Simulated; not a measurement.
# Electron–phonon scattering in Ir(100) film of 5 layers, part 2 of 4

The plan: relax Ir(100) film of 5 layers, check its phonons, and, if the lattice is stable, compute its Eliashberg function and ρ(T).

DFT PBE, scalar-relativistic, plane waves, PAW; PAW set soft_1.

So far: The starting structure; Rough relaxation.

### Step 3. Relaxing cell and atoms

The structure is brought to rest under this functional.

The input, input.yaml:

```yaml
crystal:
  lattice:
    - [2.7063807833, 0.0, 0.0]
    - [0.0, 2.7063807833, 0.0]
    - [0.0, 0.0, 39.159999864]
  atoms:
    - { symbol: Ir, position: [0.0, 0.0, 0.1408905986] }
    - { symbol: Ir, position: [0.5, 0.5, 0.1881852332] }
    - { symbol: Ir, position: [0.0, 0.0, 0.2385086832] }
    - { symbol: Ir, position: [0.5, 0.5, 0.2888321331] }
    - { symbol: Ir, position: [0.0, 0.0, 0.3361267678] }
  periodic: [true, true, false]
kpoints:
  mp_grid: { grid: [10, 10, 1] }
hamiltonian:
  xc: pbe
  pseudopotentials: { kind: paw, paw: { folder: soft_1 } }
scf:
  occupations: { method: gaussian, width: 0.1 }
output:
  forces: true
  stress: true
  eigenvalues: true
  write_density: true
  write_potential: true
  elf: true
  volumetric_format: npy
relax:
  adjacent_minimum: "off"
  f_tol: 0.005
  max_steps: 80
  cell: { stress_2d_tol: 0.02 }
```

Run with:

```bash
$ dft run input.yaml --threads 4 --pin off --max-ram 20480MiB --backend cpu --events-out ev --progress --plain --runs-dir out
```

Numbers of over 12 decimals in the logs are rounded to 6 here.

Output:

```text
[the first part of the log is left out]
  E_ewald      = 284506.456994
  E_smearing   = -0.025799  (= −TS)
  E_closure    = -0.000000  (closes the sum)
  Σ components = -59681.563065   (vs F -59681.563065, Δ=0.00e0)
--- Forces (eV/Å), atoms counted from 1 ---
  atom   1  Ir     0.00000000     0.00000000     0.00031978
  atom   2  Ir    -0.00000000     0.00000000    -0.00021254
  atom   3  Ir     0.00000000    -0.00000000     0.00000000
  atom   4  Ir    -0.00000000     0.00000000     0.00021254
  atom   5  Ir     0.00000000     0.00000000    -0.00031978
  max |Σ_I F_I| component: 5.42e-20 eV/Å
--- 2D stress c σ (N/m, compression-positive) ---
        0.002470       0.000000       0.000000
        0.000000       0.002470       0.000000
        0.000000       0.000000       0.000000
  P = ½ c Tr σ = 0.0025 N/m
--- Band table (eV; the first three rows and the last of 21) ---
[...]
--- Relaxed structure (4 steps of the walk, 3 accepted, 1 SCFs on fresh bases) ---
[...]
cell:  # Å, volume = 286.4862 Å³
    - [2.704771, 0, 0.0]
    - [0, 2.704771, 0.0]
    - [0.0, 0.0, 39.159999864]
  atoms:
    - { symbol: Ir, position: [0, 0, 0.140840] }
    - { symbol: Ir, position: [0.5, 0.5, 0.188035] }
    - { symbol: Ir, position: [0, 0, 0.238509] }
    - { symbol: Ir, position: [0.5, 0.5, 0.288982] }
    - { symbol: Ir, position: [0, 0, 0.336177] }
```

It took 37 s on 4 threads of Arm Neoverse V1, shared host; peak memory 0.78 GiB; 2.4 min of CPU time.

Step by step:

```csv
step,energy less that of the first step (eV),largest force component (eV/Å),volume (Å³)
1,0.0000,0.1012,286.83
2,0.0004,0.1247,285.94
3,-0.0007,0.0010,286.47
4,-0.0007,0.0003,286.49
5,-0.0006,0.0003,286.49
```

The log counts 1 steps on a newly chosen plane-wave basis, not all of them marked here; energy and pressure can jump at such steps. Relaxation step 2 was tried and not accepted.

| cell as run | before | after | change |
| --- | --- | --- | --- |
| a (Å) | 2.706 | 2.705 | -0.1 % |
| b (Å) | 2.706 | 2.705 | -0.1 % |

ELF in the ca plane at fractional y = 0.000, with atoms of Ir within 0.2 Å of it. It is the smooth field of the valence electrons, not physical close to the nuclei.

Values, 5 rows by 16 columns, each cell a mean:
```
0.01 0.10 0.34 0.55 0.39 0.20 0.36 0.54 0.33 0.20 0.42 0.54 0.30 0.08 0.01 0.00
0.01 0.09 0.27 0.38 0.28 0.30 0.29 0.35 0.29 0.30 0.29 0.39 0.25 0.07 0.01 0.00
0.01 0.08 0.31 0.35 0.28 0.33 0.30 0.31 0.31 0.33 0.28 0.36 0.29 0.07 0.01 0.00
0.01 0.09 0.27 0.46 0.31 0.27 0.30 0.44 0.29 0.27 0.33 0.46 0.25 0.08 0.01 0.00
0.01 0.10 0.37 0.53 0.42 0.18 0.39 0.52 0.35 0.18 0.46 0.53 0.33 0.09 0.01 0.00
```
Columns run along c (16.0 Å, from fractional 0.06 to 0.46 of the cell), rows up along a (2.7 Å). Atoms in or near the plane, at fractional coordinates: Ir at (0.14, 0.00), Ir at (0.24, 0.00), Ir at (0.34, 0.00).

Valence density in the ca plane at fractional y = 0.000, with atoms of Ir within 0.2 Å of it. It is the smooth field of the valence electrons, not physical close to the nuclei.

Values in e/Å³, 5 rows by 16 columns, each cell a mean:
```
0.0 0.0 0.7 6.4 1.8 0.2 1.4 6.5 1.0 0.2 2.4 6.0 0.4 0.0 0.0 0.0
0.0 0.0 0.2 1.3 0.5 0.4 0.5 1.3 0.4 0.4 0.6 1.2 0.2 0.0 0.0 0.0
0.0 0.0 0.1 0.5 0.4 0.4 0.3 0.5 0.3 0.4 0.4 0.5 0.1 0.0 0.0 0.0
0.0 0.0 0.3 2.7 0.8 0.3 0.7 2.7 0.5 0.3 1.0 2.6 0.2 0.0 0.0 0.0
0.0 0.0 0.9 7.9 2.3 0.2 1.8 8.0 1.2 0.2 3.0 7.4 0.5 0.0 0.0 0.0
```
Columns run along c (16.0 Å, from fractional 0.06 to 0.46 of the cell), rows up along a (2.7 Å). Atoms in or near the plane, at fractional coordinates: Ir at (0.14, 0.00), Ir at (0.24, 0.00), Ir at (0.34, 0.00).

Electrostatic potential energy in the ca plane at fractional y = 0.000, with atoms of Ir within 0.2 Å of it. With pseudopotentials it is smooth inside the atoms' cores, unlike the true potential.

Ten even steps from '0' (-79 eV) to '9' (0 eV), each cell a mean:
```
99999996200279999840004899996200279999999999
99999998522589999863236899998522589999999999
99999999866899999987678999999866899999999999
99999999988999889998889998899988999999999999
99999999888899999998889999999888899999999999
99999998644689999975457999998644689999999999
99999997300379999851015899997300379999999999
99999996100169999830004899996100169999999999
```
Columns run along c (16.0 Å, from fractional 0.06 to 0.46 of the cell; values clipped at the 3rd and 97th percentile), rows up along a (2.7 Å). Atoms in or near the plane, at fractional coordinates: Ir at (0.14, 0.00), Ir at (0.24, 0.00), Ir at (0.34, 0.00).

### Step 4. Relaxing tightly for phonons

Phonons are second derivatives about the minimum, so the remaining forces must be small: the thresholds are tightened.

input.yaml, the sections that differ from step 3:

```yaml
crystal:
  lattice:
    - [2.7047709499, 0.0, 0.0]
    - [0.0, 2.7047709499, 0.0]
    - [0.0, 0.0, 39.159999864]
  atoms:
    - { symbol: Ir, position: [0.0, 0.0, 0.140839968] }
    - { symbol: Ir, position: [0.5, 0.5, 0.188035159] }
    - { symbol: Ir, position: [0.0, 0.0, 0.2385086832] }
    - { symbol: Ir, position: [0.5, 0.5, 0.2889822074] }
    - { symbol: Ir, position: [0.0, 0.0, 0.3361773983] }
  periodic: [true, true, false]
kpoints:
  mp_grid: { grid: [12, 12, 1] }
scf:
  occupations: { method: methfessel_paxton, width: 0.2 }
relax:
  adjacent_minimum: "off"
  f_tol: 0.001
  max_steps: 60
  cell: { stress_2d_tol: 0.002 }
# hamiltonian, output: as in step 3
```

Output:

```text
[the first part of the log is left out]
  E_ewald      = 284185.908911
  E_smearing   = 0.000407  (= −TS)
  E_closure    = 0.000000  (closes the sum)
  Σ components = -59681.522038   (vs F -59681.522038, Δ=0.00e0)
--- Forces (eV/Å), atoms counted from 1 ---
  atom   1  Ir    -0.00000000     0.00000000     0.00002153
  atom   2  Ir    -0.00000000     0.00000000     0.00001723
  atom   3  Ir     0.00000000     0.00000000     0.00000000
  atom   4  Ir    -0.00000000     0.00000000    -0.00001723
  atom   5  Ir    -0.00000000     0.00000000    -0.00002153
  max |Σ_I F_I| component: 8.44e-29 eV/Å
--- 2D stress c σ (N/m, compression-positive) ---
       -0.000502       0.000000       0.000000
        0.000000      -0.000502       0.000000
        0.000000       0.000000       0.000000
  P = ½ c Tr σ = -0.0005 N/m
--- Band table (eV; the first three rows and the last of 28) ---
[...]
--- Relaxed structure (5 steps of the walk, 4 accepted, 1 SCFs on fresh bases) ---
[...]
cell:  # Å, volume = 287.3031 Å³
    - [2.708625, 0, 0.0]
    - [0, 2.708625, 0.0]
    - [0.0, 0.0, 39.159999864]
  atoms:
    - { symbol: Ir, position: [0, 0, 0.141188] }
    - { symbol: Ir, position: [0.5, 0.5, 0.188262] }
    - { symbol: Ir, position: [0, 0, 0.23850868318] }
    - { symbol: Ir, position: [0.5, 0.5, 0.288755] }
    - { symbol: Ir, position: [0, 0, 0.335829] }
```

Elapsed: 60 s, on 4 threads; peak memory 0.84 GiB.

The steps of the relaxation:

```csv
step,energy less that of the first step (eV),largest force component (eV/Å),volume (Å³)
1,0.0000,0.0561,286.49
2,0.0035,0.1551,288.23
3,-0.0012,0.0044,287.25
4,-0.0012,0.0025,287.30
5,-0.0012,0.0000,287.30
6,-0.0013,0.0000,287.30
```

The log counts 1 steps on a newly chosen plane-wave basis, not all of them marked here; energy and pressure can jump at such steps. Relaxation step 2 was tried and not accepted.

```csv
cell as run,before,after,change
a (Å),2.705,2.709,+0.1 %
b (Å),2.705,2.709,+0.1 %
```

The atoms that moved most (Å, along periodic axes as changes of fractional coordinates times the final cell, across vacuum about the mean position):

```csv
atom,dx,dy,dz,length
Ir5,0.000,0.000,-0.014,0.014
Ir1,0.000,0.000,0.014,0.014
Ir4,0.000,0.000,-0.009,0.009
Ir2,0.000,0.000,0.009,0.009
```

The relaxed structure:

```xyz
5
Lattice="2.7086 0.0000 0.0000 0.0000 2.7086 0.0000 0.0000 0.0000 39.1600" Properties=species:S:1:pos:R:3
Ir    0.0000    0.0000    5.5289
Ir    1.3543    1.3543    7.3723
Ir    0.0000    0.0000    9.3400
Ir    1.3543    1.3543   11.3077
Ir    0.0000    0.0000   13.1511
```

Valence density in the ca plane at fractional y = 0.000, with atoms of Ir within 0.2 Å of it. It is the smooth field of the valence electrons, not physical close to the nuclei.

Ten even steps from '0' (0.0 e/Å³) to '9' (9.5 e/Å³), each cell a mean:
```
00000001488410000027972000001588410000000000
00000000244200000013431000000244200000000000
00000000011000000000100000000011000000000000
00000000000000000000000000000000000000000000
00000000000000000000000000000000000000000000
00000000122100000002220000000122100000000000
00000000367310000025751000001366300000000000
00000001599510000038982000001599510000000000
```
Columns run along c (16.0 Å, from fractional 0.05 to 0.46 of the cell), rows up along a (2.7 Å). Atoms in or near the plane, at fractional coordinates: Ir at (0.14, 0.00), Ir at (0.24, 0.00), Ir at (0.34, 0.00).

Electrostatic potential energy in the ca plane at fractional y = 0.000, with atoms of Ir within 0.2 Å of it. With pseudopotentials it is smooth inside the atoms' cores, unlike the true potential.

Ten even steps from '0' (-79 eV) to '9' (0 eV), each cell a mean:
```
99999996200279999840004899996200279999999999
99999998522589999863236899998522589999999999
99999999866899999987678999998866899999999999
99999999988999889998889998899988999999999999
99999999888899999998889999999888899999999999
99999998644689999975457999998644689999999999
99999997300379999851015899997300379999999999
99999996100169999830004899996100169999999999
```
Columns run along c (16.0 Å, from fractional 0.05 to 0.46 of the cell; values clipped at the 3rd and 97th percentile), rows up along a (2.7 Å). Atoms in or near the plane, at fractional coordinates: Ir at (0.14, 0.00), Ir at (0.24, 0.00), Ir at (0.34, 0.00).

ELF in the ca plane at fractional y = 0.000, with atoms of Ir within 0.2 Å of it. It is the smooth field of the valence electrons, not physical close to the nuclei.

Ten even steps from '0' (0.00) to '9' (0.61), each cell a mean:
```
00001347988964223479897432246988974310000000
00001245788654334457875443345688753210000000
00001244565444455445554455444456544210000000
00001346664444555545554555544456664210000000
00001245554444555544544555544445554210000000
00001234677544444446764444444577643210000000
00001346899854334478896433345899864310000000
00012358977974223489798432247977974320000000
```
Columns run along c (16.0 Å, from fractional 0.05 to 0.46 of the cell), rows up along a (2.7 Å). Atoms in or near the plane, at fractional coordinates: Ir at (0.14, 0.00), Ir at (0.24, 0.00), Ir at (0.34, 0.00).

The relaxation ends with a largest force component of 2.2e-5 eV/Å.

### Step 5. Phonons: q 2×2×1, k 6×6×1

Couplings are defined for a stable lattice alone, so phonons come first.

The input, input.yaml:

```yaml
crystal:
  lattice:
    - [2.7086245603, 0.0, 0.0]
    - [0.0, 2.7086245603, 0.0]
    - [0.0, 0.0, 39.159999864]
  atoms:
    - { symbol: Ir, position: [0.0, 0.0, 0.141188083] }
    - { symbol: Ir, position: [0.5, 0.5, 0.1882619496] }
    - { symbol: Ir, position: [0.0, 0.0, 0.2385086832] }
    - { symbol: Ir, position: [0.5, 0.5, 0.2887554168] }
    - { symbol: Ir, position: [0.0, 0.0, 0.3358292833] }
  periodic: [true, true, false]
kpoints:
  mp_grid: { grid: [6, 6, 1] }
hamiltonian:
  xc: pbe
  pseudopotentials: { kind: paw, paw: { folder: soft_1 } }
scf:
  occupations: { method: methfessel_paxton, width: 0.2 }
output:
  eigenvalues: true
phonons:
  method: dfpt
  qmesh: [2, 2, 1]
  temperatures: { t_max: 1000, t_step: 50 }
  qpath:
    path: [[0.0, 0.0, 0.0], [0.0, 0.5, 0.0], [0.5, 0.5, 0.0], [0.0, 0.0, 0.0]]
    npoints: 10
```

Output:

```text
Warning: crystal.symmetry: narrowed to the stabiliser of the run's FFT grids — unitary ops 16 → 8. A phonons.method: dfpt run fills in the rows of the dynamical matrix that it does not solve by its symmetry operations, which is exact only for operations that map its FFT grids onto themselves: filled in by any other, the frequencies could depend on the order in which like atoms are typed, or, by more than the grids' own error, on where the crystal sits among the grids' points. Excluded: 8 operations. The run can therefore solve more perturbations, solve them on more k-points, or both, and cost more. [rest of the remark cut]
[...]
Crystal: 5 atoms, lattice volume = 287.303 Å³
Basis set: ecut = 420 eV, 5703 PW (Γ), exchange–correlation on 40×40×540 points (8 copies of the dense FFT grid, shifted against one another)
Bands: 51, of which v1, the nominal top of the filled ones, is band 43 counted from 1 (42 counted from 0)
Symmetry: 16 space group operations
k-points: 10 of 36 (irreducible under 8 space group operations)
[...]
SCF iter  14: F=-59681.438235 eV  HF=-59681.438235 eV  |F-HF|=4.58e-10  |Δ(HF+E_count)|=  4.95e-10  S|Δr|=    0.00e0  Δρ=2.75e-8  dr2=1.42e-12  ethr=1.00e-12  ⟨swp⟩=31.7  Hψ=4348  notcnv=0
SCF 1 converged in 14 iterations: F = -59681.438235 eV  dr2 = 1.42e-12
[...]
phonons: the bands overlap, so this run is a metal and interpolates without the dipole-dipole term. If the crystal is really an insulator or semiconductor, its LO-TO splitting is missing
NSCF: frozen V_eff on 10 k-points
[...]
DFPT response loops at q = (0, 0, 0) (fractional): preconditioner auto → none (partly filled bands, converged f_vac=0.706); β = 0.50; Anderson in place of MSR1
[...]
SCF converged after 14 iterations
Stability not checked: this state was not tested for a lower state beside it, because cold or Methfessel-Paxton smearing, or corrected tetrahedra, fill the levels in a way that the test cannot read (fill_not_monotonic; see scf.lower_state_search)
Free energy (F): -59681.438235 eV
[...]
Internal energy: -59681.442319 eV  (E = F + TS)
E sigma→0 (E₀):  -59681.439256 eV
Entropy (-TS):   0.004084 eV (0.817 meV/atom)
Fermi energy:    -5.463736 eV
Step filling:    the computed levels leave a gap of 0.0501 eV = 0.3 smearing widths at the electron count; against every level under it full and every level over it empty, smearing changes F+E_penalty+E_count by +4.132 meV and its σ→0 estimate by +3.111 meV
[...]
--- Band table (eV; the first three rows and the last of 10) ---
  k-point 0: bands = [... 39 lower, -6.6899, -6.3253, -6.0122, -5.2163, -5.1154, -5.1154, -4.9100, -4.5301, ... 4 higher]
  k-point 1: bands = [... 39 lower, -6.6637, -6.6006, -6.3840, -6.1278, -5.9496, -5.0596, -4.9308, -4.9209, ... 4 higher]
  k-point 2: bands = [... 39 lower, -6.8954, -6.4993, -5.6787, -5.4955, -5.4115, -5.2280, -4.7959, -4.6522, ... 4 higher]
  k-point 9: bands = [... 39 lower, -4.7583, -3.8824, -3.8804, -3.7074, -3.2141, -3.2140, -2.2509, -2.2509, ... 4 higher]
--- Phonons (Γ-DFPT): 10 representative perturbations + reference (Σ response iterations 82) ---
  ASR residual: 1.791e-4 → 0.000e0 eV/Å²; symmetrization residual: 4.345e-5 eV/Å²
  The last average, over the group as it would stand without the narrowing to the FFT grids, took up to 3.351e-7 eV/Å² of the zone centre's force constants
  ASR residual per site (eV/Å²): 1.79e-4 1.07e-4 1.61e-4 1.07e-4 8.58e-5
  Γ frequencies (cm⁻¹): 0.00 0.00 0.00 54.27 54.27 89.15 100.90 100.90 137.79 137.79 150.44 150.44 153.12 183.01 197.40
--- Phonons (arbitrary-q DFPT): 3 irreducible q on the 2×2×1 mesh ---
  q = [0.0000, 0.0000, 0.0000] (star 1, of the zone-centre solve; hermiticity 5.06e-6, symmetrization 1.30e-12, taken by the last average 1.95e-8): -0.00 0.00 0.00 54.27 54.27 89.15 100.90 100.90 137.79 137.79 150.44 150.44 153.12 183.01 197.40
  q = [0.0000, -0.5000, 0.0000] (star 2, 15 solved perturbations in 240 linear systems a pass and spin channel, the states on 16 of 36 k-point pairs; hermiticity 2.75e-6, symmetrization 3.39e-14, taken by the last average 1.85e-6): 101.52 106.45 107.86 112.72 116.80 116.82 116.95 125.82 135.74 143.51 175.06 187.58 194.70 196.12 203.19
[...]
sum rule: each row above includes the acoustic sum rule's correction from the zone centre's row sums; it moved no ω² by more than (0.50 cm⁻¹)²
  mesh force constants: q→R imaginary residual 1.51e-17; ASR residual 1.791e-4 → 0.000e0 eV/Å²; symmetrization residual 1.599e-14 eV/Å²
  interpolated dispersion: 31 rows × 15 modes
  density of states and harmonic sums: on the 24×24×1 q-mesh, interpolated from the force constants of a 2×2×1 supercell (no non-analytic term)
  largest difference from the sums on the solved wave vectors: F 1.43e-1 eV, S 2.08e-4 and C_V 6.42e-5 eV/K
  zero-point energy: 0.131394 eV/cell   skipped modes (ω ≤ 0): 3   left out of the sums: 3.47e-4 of the cell's modes: C_V's classical limit lies that fraction below 3 k_B per atom; for a crystal, a wire or a layer, F and S can be off by more, and a phonons.interpolated_qmesh denser along its periods is the remedy for the sampling
```

Elapsed: 5.7 min, on 4 threads; peak memory 3 GiB; 21 min of CPU time.

Reading the cycles: dr2 is the Hartree energy of the density residual (eV), the measure of convergence; HF is the Harris–Foulkes estimate of the energy, which meets the free energy F at convergence.

This step gave:

| Item | Value |
| --- | --- |
| zero-point energy | 0.1314 eV/cell |
| share of imaginary modes in the plain interpolation between solved wavevectors | 0 |
| highest frequency, solved or plainly interpolated | 203.2 cm⁻¹ |

Solved on the 2×2×1 mesh alone; all other wavevectors are interpolated. Phonon branches along the path, in cm⁻¹:

```
  point  branch 1  branch 2  branch 3  branch 4  branch 12  branch 13  branch 14  branch 15
      Γ         0         0         0        54        150        153        183        197
halfway        70        71        78        90        174        179        182        192
      X       102       106       108       113        188        195        196        203
halfway       123       125       128       134        182        186        188        198
      M       129       140       153       153        177        181        196        196
halfway        92       102       116       122        171        177        178        187
      Γ         0         0         0        54        150        153        183        197
```

Among the solved wavevectors the lowest mode, translations apart, is 54.3 cm⁻¹, so these are real on this k mesh.

[end of part 2 of 4]

[Logs are printed without paths, hosts, clocks, repeated set-up lines and the standing remarks that a program may print on its own settings, such as how far it seeks lower states.]

[Hosts, paths, dates, database ids (printed as entryN), source tags and the programs' standing remarks are cut or masked in the printed files.]
